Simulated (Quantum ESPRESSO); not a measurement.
# CsH (invented, zincblende type): band edges, effective masses and transport, part 2 of 5

How do electrons and holes move in CsH (invented, zincblende type)? Find the band edges, their curvature and the transport coefficients against doping.

Quantum ESPRESSO 7.5; DFT PBE, scalar-relativistic, plane waves, GBRV ultrasoft pseudopotentials.

So far, gap on the ground-state mesh (eV): step 2 (a first look on a coarse mesh) 2.78.

## 3. Relaxation

Gaps and masses hang on the geometry, which is therefore relaxed at this level first.

Contents of relax.in:

```
&control
   calculation = 'vc-relax'
   prefix = 'x'
   outdir = './tmp'
   pseudo_dir = './pseudo'
   tprnfor = .true.
   tstress = .true.
   forc_conv_thr = 2.0d-05
   etot_conv_thr = 1.0d-07
   nstep = 40
/
&system
   ibrav = 0
   nat = 2
   ntyp = 2
   ecutwfc = 40.0
   ecutrho = 240.0
   occupations = 'fixed'
   nbnd = 7
/
&electrons
   conv_thr = 1.0d-11
   mixing_beta = 0.7
   electron_maxstep = 100
/
&ions
/
&cell
   press_conv_thr = 0.1
/
ATOMIC_SPECIES
 Cs    132.9055  Cs.upf
 H       1.0080  H.upf
CELL_PARAMETERS angstrom
     0.000000000    3.332230000    3.332230000
     3.332230000    0.000000000    3.332230000
     3.332230000    3.332230000    0.000000000
ATOMIC_POSITIONS crystal
 Cs     0.000000000   0.000000000   0.000000000
 H      0.250000000   0.250000000   0.250000000
K_POINTS automatic
 6 6 6 0 0 0
```

The run is started by

```bash
$ OMP_NUM_THREADS=1 mpirun -n 4 pw.x -nk 4 -in relax.in > relax.out
```

The program printed:

```text
[banner, memory and clock lines left out]
Program PWSCF v.7.5

     Message from routine setup:
     using ibrav=0 with symmetry is DISCOURAGED, use correct ibrav instead

     G-vector sticks info

     bravais-lattice index     =            0
     lattice parameter (alat)  =       8.9053  a.u.
     unit-cell volume          =     499.3804 (a.u.)^3
     number of atoms/cell      =            2
     number of atomic types    =            2
     number of electrons       =        10.00
     number of Kohn-Sham states=            7
     kinetic-energy cutoff     =      40.0000  Ry
     charge density cutoff     =     240.0000  Ry
     scf convergence threshold =      1.0E-11
     mixing beta               =       0.7000
     number of iterations used =            8  plain     mixing
     energy convergence thresh.=      1.0E-07
     force convergence thresh. =      2.0E-05
     press convergence thresh. =      1.0E-01
     Exchange-correlation=  SLA  PW   PBX  PBC
                           (   1   4   3   4   0   0   0)
     nstep                     =           40

     celldm(1)=   8.905306  celldm(2)=   0.000000  celldm(3)=   0.000000
     celldm(4)=   0.000000  celldm(5)=   0.000000  celldm(6)=   0.000000

     crystal axes: (cart. coord. in units of alat)
               a(1) = (   0.000000   0.707107   0.707107 )
               a(2) = (   0.707107   0.000000   0.707107 )
               a(3) = (   0.707107   0.707107   0.000000 )

     reciprocal axes: (cart. coord. in units 2 pi/alat)
               b(1) = ( -0.707107  0.707107  0.707107 )
               b(2) = (  0.707107 -0.707107  0.707107 )
               b(3) = (  0.707107  0.707107 -0.707107 )

     PseudoPot. # 1 for Cs read from file:
     ./pseudo/Cs.upf
     Pseudo is Ultrasoft + core correction, Zval =  9.0
     Using radial grid of  905 points,  6 beta functions with:
                l(1) =   0
                l(2) =   0
                l(3) =   1
                l(4) =   1
                l(5) =   2
                l(6) =   2
     Q(r) pseudized with  6 coefficients,  rinner =    1.500   1.500   1.500
                                                       1.500   1.500

     PseudoPot. # 2 for H  read from file:
     ./pseudo/H.upf
     Pseudo is Ultrasoft, Zval =  1.0
     Using radial grid of  615 points,  2 beta functions with:
                l(1) =   0
                l(2) =   0
     Q(r) pseudized with  8 coefficients,  rinner =    0.700

     atomic species   valence    mass     pseudopotential
     Cs                9.00   132.90550     Cs( 1.00)
     H                 1.00     1.00800     H ( 1.00)

     24 Sym. Ops. (no inversion) found

   Cartesian axes

     site n.     atom                  positions (alat units)
         1        Cs     tau(   1) = (   0.0000000   0.0000000   0.0000000  )
         2        H      tau(   2) = (   0.3535534   0.3535534   0.3535534  )

     number of k points=    16
                       cart. coord. in units 2pi/alat
        k(    1) = (   0.0000000   0.0000000   0.0000000), wk =   0.0092593
        k(    2) = (   0.1178511   0.1178511  -0.1178511), wk =   0.0740741
        k(    3) = (   0.2357023   0.2357023  -0.2357023), wk =   0.0740741
        k(    4) = (  -0.3535534  -0.3535534   0.3535534), wk =   0.0370370
        k(    5) = (   0.2357023   0.0000000  -0.0000000), wk =   0.0555556
        k(    6) = (   0.3535534   0.1178511  -0.1178511), wk =   0.2222222
        k(    7) = (  -0.2357023  -0.4714045   0.4714045), wk =   0.2222222
        k(    8) = (  -0.1178511  -0.3535534   0.3535534), wk =   0.2222222
        k(    9) = (   0.0000000  -0.2357023   0.2357023), wk =   0.1111111
        k(   10) = (   0.4714045   0.0000000  -0.0000000), wk =   0.0555556
        k(   11) = (  -0.1178511  -0.5892557   0.5892557), wk =   0.2222222
        k(   12) = (  -0.0000000  -0.4714045   0.4714045), wk =   0.1111111
        k(   13) = (  -0.7071068   0.0000000   0.0000000), wk =   0.0277778
        k(   14) = (  -0.2357023  -0.4714045   0.7071068), wk =   0.2222222
        k(   15) = (  -0.1178511  -0.3535534   0.5892557), wk =   0.2222222
        k(   16) = (  -0.7071068   0.2357023   0.0000000), wk =   0.1111111

     Dense  grid:    31283 G-vectors     FFT dimensions: (  45,  45,  45)

     Smooth grid:    16889 G-vectors     FFT dimensions: (  36,  36,  36)

     Initial potential from superposition of free atoms

     starting charge       9.9606, renormalised to      10.0000
     Starting wfcs are   14 randomized atomic wfcs

     per-process dynamical memory:    28.7 Mb

     Self-consistent Calculation

     iteration #  1     ecut=    40.00 Ry     beta= 0.70
     Davidson diagonalization with overlap
     ethr =  1.00E-02,  avg # of iterations =  2.1

     total energy              =     -64.19058107 Ry
     estimated scf accuracy    <       0.21674193 Ry

     iteration #  2     ecut=    40.00 Ry     beta= 0.70
     Davidson diagonalization with overlap
     ethr =  2.17E-03,  avg # of iterations =  2.2

     total energy              =     -64.24195144 Ry
     estimated scf accuracy    <       0.01446319 Ry

     iteration #  3     ecut=    40.00 Ry     beta= 0.70
     Davidson diagonalization with overlap
     ethr =  1.45E-04,  avg # of iterations =  2.4

     total energy              =     -64.24464351 Ry
     estimated scf accuracy    <       0.00052241 Ry

     iteration #  4     ecut=    40.00 Ry     beta= 0.70
     Davidson diagonalization with overlap
     ethr =  5.22E-06,  avg # of iterations =  5.2

     total energy              =     -64.24474643 Ry
     estimated scf accuracy    <       0.00004686 Ry

     iteration #  5     ecut=    40.00 Ry     beta= 0.70
     Davidson diagonalization with overlap
     ethr =  4.69E-07,  avg # of iterations =  3.1

     total energy              =     -64.24476189 Ry
     estimated scf accuracy    <       0.00000260 Ry

     iteration #  6     ecut=    40.00 Ry     beta= 0.70
     Davidson diagonalization with overlap
     ethr =  2.60E-08,  avg # of iterations =  4.1

     total energy              =     -64.24476352 Ry
     estimated scf accuracy    <       0.00000008 Ry

     iteration #  7     ecut=    40.00 Ry     beta= 0.70
     Davidson diagonalization with overlap
     ethr =  7.67E-10,  avg # of iterations =  4.4

     total energy              =     -64.24476359 Ry
     estimated scf accuracy    <          1.1E-09 Ry

     iteration #  8     ecut=    40.00 Ry     beta= 0.70
     Davidson diagonalization with overlap
     ethr =  1.10E-11,  avg # of iterations =  4.6

     total energy              =     -64.24476359 Ry
[...]
celldm(1)=   8.905306  celldm(2)=   0.000000  celldm(3)=   0.000000
     celldm(4)=   0.000000  celldm(5)=   0.000000  celldm(6)=   0.000000

     crystal axes: (cart. coord. in units of alat)
               a(1) = (   0.000000   0.742156   0.742156 )
               a(2) = (   0.742156   0.000000   0.742156 )
               a(3) = (   0.742156   0.742156   0.000000 )

     reciprocal axes: (cart. coord. in units 2 pi/alat)
               b(1) = ( -0.673713  0.673713  0.673713 )
               b(2) = (  0.673713 -0.673713  0.673713 )
               b(3) = (  0.673713  0.673713 -0.673713 )

     PseudoPot. # 1 for Cs read from file:
     ./pseudo/Cs.upf
     Pseudo is Ultrasoft + core correction, Zval =  9.0
     Using radial grid of  905 points,  6 beta functions with:
                l(1) =   0
                l(2) =   0
                l(3) =   1
                l(4) =   1
                l(5) =   2
                l(6) =   2
     Q(r) pseudized with  6 coefficients,  rinner =    1.500   1.500   1.500
                                                       1.500   1.500

     PseudoPot. # 2 for H  read from file:
     ./pseudo/H.upf
     Pseudo is Ultrasoft, Zval =  1.0
     Using radial grid of  615 points,  2 beta functions with:
                l(1) =   0
                l(2) =   0
     Q(r) pseudized with  8 coefficients,  rinner =    0.700

     atomic species   valence    mass     pseudopotential
     Cs                9.00   132.90550     Cs( 1.00)
     H                 1.00     1.00800     H ( 1.00)

     24 Sym. Ops. (no inversion) found

   Cartesian axes

     site n.     atom                  positions (alat units)
         1        Cs     tau(   1) = (  -0.0000000   0.0000000  -0.0000000  )
         2        H      tau(   2) = (   0.3710778   0.3710778   0.3710778  )

     number of k points=    16
                       cart. coord. in units 2pi/alat
[...]
k(    9) = (  -0.0000000  -0.2245710   0.2245710), wk =   0.1111111
        k(   10) = (   0.4491421  -0.0000000   0.0000000), wk =   0.0555556
        k(   11) = (  -0.1122855  -0.5614276   0.5614276), wk =   0.2222222
        k(   12) = (  -0.0000000  -0.4491421   0.4491421), wk =   0.1111111
        k(   13) = (  -0.6737131   0.0000000  -0.0000000), wk =   0.0277778
        k(   14) = (  -0.2245710  -0.4491421   0.6737131), wk =   0.2222222
        k(   15) = (  -0.1122855  -0.3368566   0.5614276), wk =   0.2222222
        k(   16) = (  -0.6737131   0.2245710  -0.0000000), wk =   0.1111111

     Dense  grid:    36085 G-vectors     FFT dimensions: (  48,  48,  48)

     Smooth grid:    19795 G-vectors     FFT dimensions: (  40,  40,  40)

     Initial potential from superposition of free atoms

     starting charge       9.9606, renormalised to      10.0000
     Starting wfcs are   14 randomized atomic wfcs

     per-process dynamical memory:    48.0 Mb

     Self-consistent Calculation

[...]
c_bands:  1 eigenvalues not converged
[...]
total energy              =     -64.24761033 Ry
[...]
iteration #  5     ecut=    40.00 Ry     beta= 0.70
     Davidson diagonalization with overlap
     ethr =  1.27E-06,  avg # of iterations =  2.0

     total energy              =     -64.24764140 Ry
     estimated scf accuracy    <       0.00000833 Ry

     iteration #  6     ecut=    40.00 Ry     beta= 0.70
     Davidson diagonalization with overlap
     ethr =  8.33E-08,  avg # of iterations =  4.6

     total energy              =     -64.24764450 Ry
     estimated scf accuracy    <       0.00000007 Ry

     iteration #  7     ecut=    40.00 Ry     beta= 0.70
     Davidson diagonalization with overlap
     ethr =  7.28E-10,  avg # of iterations =  3.1

     total energy              =     -64.24764456 Ry
     estimated scf accuracy    <          9.2E-09 Ry

     iteration #  8     ecut=    40.00 Ry     beta= 0.70
     Davidson diagonalization with overlap
     ethr =  9.25E-11,  avg # of iterations =  3.8

     total energy              =     -64.24764456 Ry
     estimated scf accuracy    <          3.1E-09 Ry

     iteration #  9     ecut=    40.00 Ry     beta= 0.70
     Davidson diagonalization with overlap
     ethr =  3.11E-11,  avg # of iterations =  2.0

     total energy              =     -64.24764456 Ry
     estimated scf accuracy    <          2.2E-11 Ry

     iteration # 10     ecut=    40.00 Ry     beta= 0.70
     Davidson diagonalization with overlap
     ethr =  2.19E-13,  avg # of iterations =  4.9

     total energy              =     -64.24764456 Ry
     estimated scf accuracy    <          3.6E-11 Ry

     iteration # 11     ecut=    40.00 Ry     beta= 0.70
     Davidson diagonalization with overlap
     ethr =  2.19E-13,  avg # of iterations =  2.4

     total energy              =     -64.24764456 Ry
     estimated scf accuracy    <          1.3E-12 Ry

     iteration # 12     ecut=    40.00 Ry     beta= 0.70
     Davidson diagonalization with overlap
     ethr =  1.00E-13,  avg # of iterations =  1.0

     End of self-consistent calculation

          k = 0.0000 0.0000 0.0000 (  2445 PWs)   bands (ev):

[...]
k = 0.1123 0.1123-0.1123 (  2487 PWs)   bands (ev):

[...]
k = 0.2246 0.2246-0.2246 (  2473 PWs)   bands (ev):

[...]
k =-0.3369-0.3369 0.3369 (  2488 PWs)   bands (ev):

[...]
k = 0.2246-0.0000 0.0000 (  2473 PWs)   bands (ev):

[...]
k = 0.3369 0.1123-0.1123 (  2487 PWs)   bands (ev):

[...]
k =-0.2246-0.4491 0.4491 (  2472 PWs)   bands (ev):

[...]
k =-0.1123-0.3369 0.3369 (  2461 PWs)   bands (ev):

[...]
k =-0.0000-0.2246 0.2246 (  2485 PWs)   bands (ev):

   -19.6855  -6.5760  -6.4475  -6.3940   0.8916   4.7313   6.3922

          k = 0.4491-0.0000 0.0000 (  2465 PWs)   bands (ev):

   -19.6750  -6.6701  -6.4707  -6.4707   1.2068   4.3804   5.9235

          k =-0.1123-0.5614 0.5614 (  2458 PWs)   bands (ev):

   -19.6687  -6.7148  -6.5306  -6.4823   1.3605   4.5569   5.7044

          k =-0.0000-0.4491 0.4491 (  2460 PWs)   bands (ev):

   -19.6686  -6.6626  -6.6121  -6.4582   1.3686   5.0891   5.4560

          k =-0.6737 0.0000-0.0000 (  2466 PWs)   bands (ev):

   -19.6666  -6.7556  -6.5021  -6.5021   1.3902   4.3019   5.7610

          k =-0.2246-0.4491 0.6737 (  2461 PWs)   bands (ev):

   -19.6729  -6.6745  -6.5263  -6.4537   1.2654   4.7649   5.7041

          k =-0.1123-0.3369 0.5614 (  2470 PWs)   bands (ev):

   -19.6687  -6.6841  -6.5755  -6.4735   1.3693   5.1182   5.4624

          k =-0.6737 0.2246-0.0000 (  2450 PWs)   bands (ev):

   -19.6666  -6.6990  -6.5638  -6.5060   1.4185   4.7345   5.7054

     highest occupied, lowest unoccupied level (ev):     1.4185    4.3019

!    total energy              =     -64.24764456 Ry
     estimated scf accuracy    <          2.7E-14 Ry

     The total energy is the sum of the following terms:
     one-electron contribution =     -12.32242113 Ry
     hartree contribution      =       8.54255269 Ry
     xc contribution           =     -30.93333180 Ry
     ewald contribution        =     -29.53444432 Ry

     convergence has been achieved in  12 iterations

     Forces acting on atoms (cartesian axes, Ry/au):

     atom    1 type  1   force =     0.00000000    0.00000000    0.00000000
     atom    2 type  2   force =    -0.00000000    0.00000000   -0.00000000

     Total force =     0.000000     Total SCF correction =     0.000000

     Computing stress (Cartesian axis) and pressure

          total   stress  (Ry/bohr**3)                   (kbar)     P=       -0.00
  -0.00000002   0.00000000  -0.00000000           -0.00        0.00       -0.00
   0.00000000  -0.00000002   0.00000000            0.00       -0.00        0.00
  -0.00000000   0.00000000  -0.00000002           -0.00        0.00       -0.00

     XML data file, charge density, pseudopotentials, collected wavefunctions
```

Run time: 21 s. Hardware: 4 MPI ranks of Arm Neoverse V1, shared host; peak memory 0.1 GiB.

Step by step:

| step | energy less that of the first step (eV) | largest force (eV/Å) | volume (Å³) |
| --- | --- | --- | --- |
| 1 | 0.0000 | 0.0000 | 74.00 |
| 2 | -0.0033 | 0.0000 | 74.46 |
| 3 | -0.0068 | 0.0000 | 74.96 |
| 4 | -0.0117 | 0.0000 | 75.72 |
| 5 | -0.0182 | 0.0000 | 76.87 |
| 6 | -0.0261 | 0.0000 | 78.61 |
| 7 | -0.0344 | 0.0000 | 81.28 |
| 8 | -0.0390 | 0.0000 | 85.14 |
| 9 | -0.0390 | 0.0000 | 85.53 |
| 10 | -0.0390 | 0.0000 | 85.56 |
| 11 | -0.0392 | 0.0000 | 85.56 |

| conventional cell, symmetrised | before | after | change |
| --- | --- | --- | --- |
| a (Å) | 6.664 | 6.995 | +5.0 % |
| b (Å) | 6.664 | 6.995 | +5.0 % |
| c (Å) | 6.664 | 6.995 | +5.0 % |
| volume (Å³/atom) | 37.00 | 42.78 | +15.6 % |

Final coordinates:

```
CELL_PARAMETERS angstrom
0.00000 3.49740 3.49740
3.49740 0.00000 3.49740
3.49740 3.49740 0.00000
ATOMIC_POSITIONS crystal
Cs 0.00000 0.00000 0.00000
H 0.25000 0.25000 0.25000
```

Numbers from this step:

```yaml
free_energy: -874.1337 eV
energy_per_atom: -437.0669 eV
volume_per_atom: 42.78 Å³
pressure: 0 GPa
gap_on_the_ground_state_mesh: 2.883 eV
```

The cell grew by 15.6 % in volume.

(Part 2 of 5 ends here.)

[Launcher and loader lines and one remark on files are left out of these logs.]

[Logs are printed without paths, hosts, clocks, repeated set-up lines and the standing remarks that a program may print on its own settings, such as how far it seeks lower states.]

[Hosts, paths, dates, database ids (printed as entryN), source tags and the programs' standing remarks are cut or masked in the printed files.]
